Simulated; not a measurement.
## V in Ru(0001), 2x2: scattering by a point defect

How strong a scatterer is V in Ru(0001), 2x2, and does relaxation matter?

Calculated with an electronic-structure code; plane-wave DFT, PBE, PAW files, collinear spin; ballistic transport by layer matching (Landauer), zero bias; PAW set soft_1, in the first sound run; inputs show where later runs differ.

Report form: the programs' logs are mostly left out.

**1. Starting point**

The cell holds 64 atoms: 63 Ru and 1 V. Its edges and angles: a = 5.412 Å, b = 5.412 Å, c = 34.255 Å, α = 90.0°, β = 90.0°, γ = 120.0°. It derives from Ru. Regions: lead, 40 atoms (40 Ru); scattering region, 24 atoms (23 Ru and 1 V). The structure is stacked along c, and the current runs across the ab planes.

**2. Transmission at ideal sites**

The defect sits in one plane of the supercell, all atoms on ideal sites; the layers about the cell's end are the lead. The mesh across the current, 12×12, is finer than the density's, because channels open and close sharply across the zone. Energies from -0.1 to 0.1 eV in steps of 0.05 eV are too few for the program's thermal sum, so it prints no conductance; for a metal the transmission near the Fermi level serves, at a fraction of the cost.

The input, input.yaml:

```yaml
crystal:
  lattice:
    - [5.4116, 0.0, 0.0]
    - [-2.7058, 4.6865830751, 0.0]
    - [0.0, 0.0, 34.2552]
  atoms:
    - { symbol: Ru, position: [0.1666666667, 0.3333333333, 0.03125] }
    - { symbol: Ru, position: [0.1666666667, 0.8333333333, 0.03125] }
    - { symbol: Ru, position: [0.6666666667, 0.3333333333, 0.03125] }
    - { symbol: Ru, position: [0.6666666667, 0.8333333333, 0.03125] }
    - { symbol: Ru, position: [0.3333333333, 0.1666666667, 0.09375] }
    - { symbol: Ru, position: [0.3333333333, 0.6666666667, 0.09375] }
    - { symbol: Ru, position: [0.8333333333, 0.1666666667, 0.09375] }
    - { symbol: Ru, position: [0.8333333333, 0.6666666667, 0.09375] }
[... 52 atom lines left out ...]
    - { symbol: Ru, position: [0.3333333333, 0.1666666667, 0.96875] }
    - { symbol: Ru, position: [0.3333333333, 0.6666666667, 0.96875] }
    - { symbol: Ru, position: [0.8333333333, 0.1666666667, 0.96875] }
    - { symbol: Ru, position: [0.8333333333, 0.6666666667, 0.96875] }
magnetization:
  spin_polarized: true
kpoints:
  mp_grid: { grid: [5, 5, 1] }
hamiltonian:
  xc: pbe
  pseudopotentials: { kind: paw, paw: { folder: soft_1 } }
scf:
  occupations: { method: fermi_dirac, width: 0.1 }
output:
  transmission: { leads: [[0, 8]], kmesh: [12, 12], e_range: [-0.1, 0.1], de: 0.05 }
  write_potential: true
  write_density: true
  volumetric_format: npy
  elf: true
```

The run is started by

```console
$ dft run input.yaml --threads 4 --pin off --max-ram 15360MiB --backend cpu --events-out ev --progress --plain --runs-dir out
```

Elapsed: 5.5 min, on 4 threads of AMD EPYC 9R45, shared host; peak memory 9.3 GiB.

Numbers from this step:

```
free energy                  : -373273.7471 eV
energy at zero smearing      : -373272.7394 eV
Fermi energy                 : 23.25 eV
cell area                    : 25.36 Å²
transmission, spin up        : 4.477
transmission, spin down      : 4.477
open channels, spin up       : 5.931
open channels, spin down     : 5.931
step of the lead's potential : 2.5 meV
```

Per spin. Table of transmission, zone mean, T up = T down by energy, zero at the Fermi level:

| energy (eV) | transmission, zone mean, T up = T down |
| --- | --- |
| -0.1000 | 4.59 |
| -0.0500 | 4.57 |
| 0.0000 | 4.48 |
| 0.0500 | 4.36 |
| 0.1000 | 4.28 |

Per spin. Open channels, zone mean, lead up = lead down against energy, zero at the Fermi level:

| energy (eV) | open channels, zone mean, lead up = lead down |
| --- | --- |
| -0.1000 | 5.64 |
| -0.0500 | 6.01 |
| 0.0000 | 5.93 |
| 0.0500 | 5.81 |
| 0.1000 | 5.22 |

Transmission over k1 and k2. At 0.0000 eV from the Fermi level, spin up.

Ten even steps from '_' (2.0) to '@' (10.8):
```
::--::____::--::::....::
__::::::::::::::__..__..
____::==----==::____....
____::--==##==--::____::
::::::--##@@@@##--::::::
----::====@@@@@@====::--
::::::::--##@@@@##--::::
__::____::--==##==--::__
__....____::==----==::__
__..__..__::::::::::::::
::::....::::--::____::--
--::______::--::______::
```
Columns: k1 (b1) from -0.5 to 0.417; rows upwards: k2 (b2) from -0.5 to 0.417.

Open channels over k1 and k2. At 0.0000 eV from the Fermi level, spin up.

Ten even steps from '0' (3.0) to '9' (12.0):
```
342112434224
122222221212
012444421022
112448442114
322489984223
342449994424
332248998422
141124484421
022012444421
121212222222
342243421124
331013331013
```
Columns: k1 (b1) from -0.5 to 0.417; rows upwards: k2 (b2) from -0.5 to 0.417.

Transmission over k1 and k2. At 0.0000 eV from the Fermi level, spin down.

Values, 12 rows by 12 columns:
```
 4.1  4.7  3.9  2.8  2.8  3.9  4.7  4.1  4.1  2.9  2.9  4.1
 2.6  3.9  4.5  4.4  4.4  4.4  4.5  3.9  2.6  2.9  2.3  2.9
 2.0  2.8  4.4  6.1  5.0  5.0  6.1  4.4  2.8  2.0  2.9  2.9
 2.6  2.8  4.4  5.0  5.7  8.6  5.7  5.0  4.4  2.8  2.6  4.1
 4.1  3.9  4.4  5.0  8.6 10.8 10.8  8.6  5.0  4.4  3.9  4.1
 4.7  4.7  4.5  6.1  5.7 10.8 10.8 10.8  5.7  6.1  4.5  4.7
 4.1  4.1  3.9  4.4  5.0  8.6 10.8 10.8  8.6  5.0  4.4  3.9
 2.6  4.1  2.6  2.8  4.4  5.0  5.7  8.6  5.7  5.0  4.4  2.8
 2.0  2.9  2.9  2.0  2.8  4.4  6.1  5.0  5.0  6.1  4.4  2.8
 2.6  2.9  2.3  2.9  2.6  3.9  4.5  4.4  4.4  4.4  4.5  3.9
 4.1  4.1  2.9  2.9  4.1  4.1  4.7  3.9  2.8  2.8  3.9  4.7
 4.7  4.1  2.6  2.0  2.6  4.1  4.7  4.1  2.6  2.0  2.6  4.1
```
Columns: k1 (b1) from -0.5 to 0.417; rows upwards: k2 (b2) from -0.5 to 0.417.

Open channels over k1 and k2. At 0.0000 eV from the Fermi level, spin down.

Ten even steps from '_' (3.0) to '@' (12.0):
```
--==::....::==--==::::==
..::::::::::::::..::..::
__..::========::..__::::
....::====%%====::....==
--::::==%%@@@@%%==::::--
--==::====@@@@@@====::==
----::::==%%@@@@%%==::::
..==....::====%%====::..
__::::__..::========::..
..::..::..::::::::::::::
--==::::==--==::....::==
----..__..------..__..--
```
Columns: k1 (b1) from -0.5 to 0.417; rows upwards: k2 (b2) from -0.5 to 0.417.

ELF in the ca plane at fractional y = 0.333, with atoms of Ru and V within 0.2 Å of it. It is the smooth field of the valence electrons, not physical close to the nuclei.

Values, 8 rows by 16 columns, each cell a mean:
```
0.27 0.27 0.34 0.30 0.28 0.28 0.30 0.35 0.28 0.27 0.28 0.38 0.26 0.27 0.26 0.39
0.43 0.34 0.28 0.28 0.38 0.39 0.28 0.28 0.34 0.45 0.28 0.28 0.29 0.46 0.29 0.29
0.55 0.43 0.30 0.29 0.50 0.50 0.29 0.30 0.43 0.55 0.30 0.30 0.35 0.57 0.35 0.29
0.45 0.34 0.28 0.28 0.39 0.40 0.27 0.27 0.34 0.47 0.28 0.27 0.30 0.48 0.30 0.27
0.27 0.27 0.34 0.30 0.28 0.28 0.29 0.34 0.28 0.27 0.28 0.38 0.26 0.27 0.26 0.39
0.43 0.34 0.28 0.28 0.38 0.39 0.28 0.30 0.27 0.36 0.27 0.29 0.30 0.46 0.29 0.29
0.55 0.43 0.30 0.29 0.50 0.50 0.29 0.32 0.40 0.65 0.28 0.30 0.35 0.57 0.35 0.29
0.45 0.34 0.28 0.28 0.39 0.40 0.28 0.29 0.28 0.39 0.27 0.27 0.30 0.47 0.30 0.27
```
Columns run along c (16.0 Å, from fractional 0.27 to 0.73 of the cell), rows up along a (5.4 Å). Atoms in or near the plane, at fractional coordinates: Ru at (0.28, 0.17), Ru at (0.28, 0.67), Ru at (0.41, 0.17), Ru at (0.41, 0.67), V at (0.53, 0.17), Ru at (0.53, 0.67), Ru at (0.66, 0.17), Ru at (0.66, 0.67).

Electrostatic potential energy in the ca plane at fractional y = 0.333, with atoms of Ru and V within 0.2 Å of it. With pseudopotentials it is smooth inside the atoms' cores, unlike the true potential.

Ten even steps from '0' (-70 eV) to '9' (24 eV), each cell a mean:
```
99999986689999999976799999999876799999999866
99999986689999999976799999999976899999999866
86579998899975689998899865689988999865799988
41038999999730158999999620269999998410389999
30027999999610038999999500059999998300279999
51148999999831259999999621279999998511489999
86689998899986789998899976799988999866899988
99999986689999999976799999999876799999999866
99999986689999999976799999999976899999999866
86579998899975689998899976799988999865799988
41038999999730158999999755579999998410389999
30027999999610038999999655569999998300279999
51148999999831259999999755579999998511489999
86689998899986789998899977899988999866899988
```
Columns run along c (16.0 Å, from fractional 0.27 to 0.73 of the cell; values clipped at the 3rd and 97th percentile), rows up along a (5.4 Å). Atoms in or near the plane, at fractional coordinates: Ru at (0.28, 0.17), Ru at (0.28, 0.67), Ru at (0.41, 0.17), Ru at (0.41, 0.67), V at (0.53, 0.17), Ru at (0.53, 0.67), Ru at (0.66, 0.17), Ru at (0.66, 0.67).

Valence density in the ca plane at fractional y = 0.333, with atoms of Ru and V within 0.2 Å of it. It is the smooth field of the valence electrons, not physical close to the nuclei.

Ten even steps from '0' (0 e/Å³) to '9' (15 e/Å³), each cell a mean:
```
00000000000000000001000000000001000000000000
00000000000000000001000000000001000000000000
01100000000001100000000011000000000011000000
24520000000025410000000135310000000145200000
26730000000047620000000157510000000267300000
14420000000024310000000034300000000144200000
00100000000001000000000001000000000001000000
00000000000000000001000000000001000000000000
00000000000000000001000000000001000000000000
01100000000001100000000000000000000011000000
24520000000025410000000036300000000145200000
26730000000047620000000159510000000267300000
14420000000024310000000025200000000144200000
00100000000001000000000000000000000001000000
```
Columns run along c (16.0 Å, from fractional 0.27 to 0.73 of the cell), rows up along a (5.4 Å). Atoms in or near the plane, at fractional coordinates: Ru at (0.28, 0.17), Ru at (0.28, 0.67), Ru at (0.41, 0.17), Ru at (0.41, 0.67), V at (0.53, 0.17), Ru at (0.53, 0.67), Ru at (0.66, 0.17), Ru at (0.66, 0.67).

Nearest the Fermi level spin up passes 4.48 of 5.93 channels of the lower lead and spin down 4.48 of 5.93.

**3. Resistance at ideal sites**

This step: plane-wave DFT, PBE, PAW files, collinear spin; ballistic transport by layer matching (Landauer), zero bias; area resistance of the defect plane and resistivity an atomic per cent; PAW set soft_1.

This step gave:

```
area resistance                                                                                 : 0.1791 fΩ m²
T over the leads' mean channel count                                                            : 0.7555
spin asymmetry γ                                                                                : 1.83e-5 (R down - R up) / (R down + R up)
resistivity per at.% scaled from this dense plane, with the factor 3/4 for isotropic scattering : 2.509 µΩ cm
```

Averaged over the energies near the Fermi level, 75.5 % of the channels pass, which makes 0.179 fΩ m².

By hand, with means over the energies near the Fermi level: RA per spin = A (h/e²)(1/T − ½[1/N₁ + 1/N₂]); spin up: 25.36×10⁻²⁰ m² × 25 813 Ω × (1/4.470 − ½[1/5.917 + 1/5.917]) = 0.358 fΩ m²; spin down: 25.36×10⁻²⁰ m² × 25 813 Ω × (1/4.470 − ½[1/5.917 + 1/5.917]) = 0.358 fΩ m². The spins conduct in parallel, so 1/RA = 1/0.358 + 1/0.358 and RA = 0.179 fΩ m²; γ = (0.358 − 0.358)/(0.358 + 0.358) = 0.

**4. Relaxing the neighbours**

The neighbours of the defect are let go while the lead's layers stay on their sites, since a lead must repeat to 0.01 Å.

This step: plane-wave DFT, PBE, PAW files, collinear spin; relaxation with the lead's layers held; PAW set soft_1.

Edit input.yaml of step 2 so:

```diff
@@ -79,7 +79,6 @@
   occupations: { method: fermi_dirac, width: 0.1 }
-output:
-  transmission: { leads: [[0, 8]], kmesh: [12, 12], e_range: [-0.1, 0.1], de: 0.05 }
-  write_potential: true
-  write_density: true
-  volumetric_format: npy
-  elf: true
+relax:
+  f_tol: 0.03
+  max_steps: 40
+  constraints:
+    - { sites: [0, 1, 2, 3, 4, 5, 6, 7, 8, 9, 10, 11, 12, 13, 14, 15, 16, 17, 18, 19, 44, 45, 46, 47, 48, 49, 50, 51, 52, 53, 54, 55, 56, 57, 58, 59, 60, 61, 62, 63] }
```

Elapsed: 6 min, on 4 threads; peak memory 9.5 GiB; 24 min of CPU time.

Step by step:

| step | energy less that of the first step (eV) | largest force component (eV/Å) |
| --- | --- | --- |
| 1 | 0.0000 | 0.2912 |
| 2 | -0.0174 | 0.0455 |
| 3 | -0.0177 | 0.0041 |

The atoms that moved most (Å):

| atom | dx | dy | dz | length |
| --- | --- | --- | --- | --- |
| Ru25 | 0.000 | 0.000 | 0.014 | 0.014 |
| Ru41 | 0.000 | 0.000 | -0.014 | 0.014 |
| Ru35 | 0.000 | 0.013 | 0.000 | 0.013 |
| Ru34 | -0.012 | -0.007 | 0.000 | 0.013 |
| Ru36 | 0.012 | -0.007 | 0.000 | 0.013 |
| Ru43 | 0.000 | 0.006 | 0.008 | 0.010 |
| Ru42 | -0.005 | -0.003 | 0.008 | 0.010 |
| Ru44 | 0.005 | -0.003 | 0.008 | 0.010 |

This step gave:

```
free energy             : -373273.7650 eV
energy at zero smearing : -373272.7578 eV
```

The largest force component on a free atom ends at 0.0041 eV/Å, under the tolerance of 0.03, after 3 steps.

**5. Transmission after relaxation, relaxed yes**

The transmission is solved again on the relaxed atoms.

This step: plane-wave DFT, PBE, PAW files, collinear spin; ballistic transport by layer matching (Landauer), zero bias; PAW set soft_1.

The input, input.yaml:

```yaml
crystal:
  lattice:
    - [5.4116, 0.0, 0.0]
    - [-2.7058, 4.6865830751, 0.0]
    - [0.0, 0.0, 34.2552]
  atoms:
    - { symbol: Ru, position: [0.1666666667, 0.3333333333, 0.03125] }
    - { symbol: Ru, position: [0.1666666667, 0.8333333333, 0.03125] }
    - { symbol: Ru, position: [0.6666666667, 0.3333333333, 0.03125] }
    - { symbol: Ru, position: [0.6666666667, 0.8333333333, 0.03125] }
    - { symbol: Ru, position: [0.3333333333, 0.1666666667, 0.09375] }
    - { symbol: Ru, position: [0.3333333333, 0.6666666667, 0.09375] }
    - { symbol: Ru, position: [0.8333333333, 0.1666666667, 0.09375] }
    - { symbol: Ru, position: [0.8333333333, 0.6666666667, 0.09375] }
[... 52 atom lines left out ...]
    - { symbol: Ru, position: [0.3333333333, 0.1666666667, 0.96875] }
    - { symbol: Ru, position: [0.3333333333, 0.6666666667, 0.96875] }
    - { symbol: Ru, position: [0.8333333333, 0.1666666667, 0.96875] }
    - { symbol: Ru, position: [0.8333333333, 0.6666666667, 0.96875] }
magnetization:
  spin_polarized: true
kpoints:
  mp_grid: { grid: [5, 5, 1] }
hamiltonian:
  xc: pbe
  pseudopotentials: { kind: paw, paw: { folder: soft_1 } }
scf:
  occupations: { method: fermi_dirac, width: 0.1 }
output:
  transmission:
    leads: [[0, 8]]
    kmesh: [10, 10]
    e_range: [-0.05, 0.05]
    de: 0.05
  write_potential: true
  write_density: true
  volumetric_format: npy
```

Wall time 4.1 min (4 threads); peak memory 9.4 GiB.

Numbers from this step:

| Item | Value |
| --- | --- |
| free energy | -373273.7647 eV |
| energy at zero smearing | -373272.7575 eV |
| transmission, spin up | 4.394 |
| transmission, spin down | 4.394 |
| open channels, spin up | 5.28 |
| open channels, spin down | 5.28 |
| step of the lead's potential | 2.4 meV |

Per spin. Table of transmission, zone mean, T up = T down by energy, zero at the Fermi level:

| energy (eV) | transmission, zone mean, T up = T down |
| --- | --- |
| -0.0500 | 4.30 |
| 0.0000 | 4.39 |
| 0.0500 | 4.48 |

Nearest the Fermi level spin up passes 4.39 of 5.28 channels of the lower lead and spin down 4.39 of 5.28.

**6. Resistance after relaxation**

This step: plane-wave DFT, PBE, PAW files, collinear spin; ballistic transport by layer matching (Landauer), zero bias; area resistance of the defect plane and resistivity an atomic per cent; PAW set soft_1.

This step gave:

| Quantity | Value |
| --- | --- |
| area resistance | 0.1484 fΩ m² |
| T over the leads' mean channel count | 0.8010 |
| spin asymmetry γ | 7.63e-6 (R down - R up) / (R down + R up) |
| resistivity per at.% scaled from this dense plane, with the factor 3/4 for isotropic scattering | 2.079 µΩ cm |

Averaged over the energies near the Fermi level, 80.1 % of the channels pass, which makes 0.148 fΩ m², against 0.179 on ideal sites.

**7. Outcome**

| Item | Value |
| --- | --- |
| share of channels that pass, rigid | 0.755 |
| area resistance, rigid | 0.179 fΩ m² |
| resistivity per at.% from the area resistance, times 3/4, rigid | 2.51 µΩ cm |
| share of channels that pass, relaxed | 0.801 |
| area resistance, relaxed | 0.148 fΩ m² |
| resistivity per at.% from the area resistance, times 3/4, relaxed | 2.08 µΩ cm |

**Reading.** The plane of defects adds 0.15 fΩ m². Scaled to one atomic per cent that is 2.8 µΩ cm as it stands and 2.1 with the factor 3/4 for isotropic scattering on a spherical Fermi surface; with the reflection in place of the resistance taken as linear in the density it would be 1.7. These are rough estimates of the dilute value, not bounds. One V in each 2x2 cell reflects 20 % of the lead's channels. The relaxed cell differs by -17 % in resistance; between the two runs the lead's own channel count goes from 11.8 to 11.0, so sampling may have a part in it. The run was started with a moment but lost it, so both spins scatter alike. The defects form a dense periodic sheet that scatters coherently, unlike a dilute random alloy. T and N are means over the solved energies nearest the Fermi level. One magnetic start was tried, and the two spins conduct in parallel without mixing.

[Logs are printed without paths, hosts, clocks, repeated set-up lines and the standing remarks that a program may print on its own settings, such as how far it seeks lower states.]

[Hosts, paths, dates, database ids (printed as entryN), source tags and the programs' standing remarks are cut or masked in the printed files.]
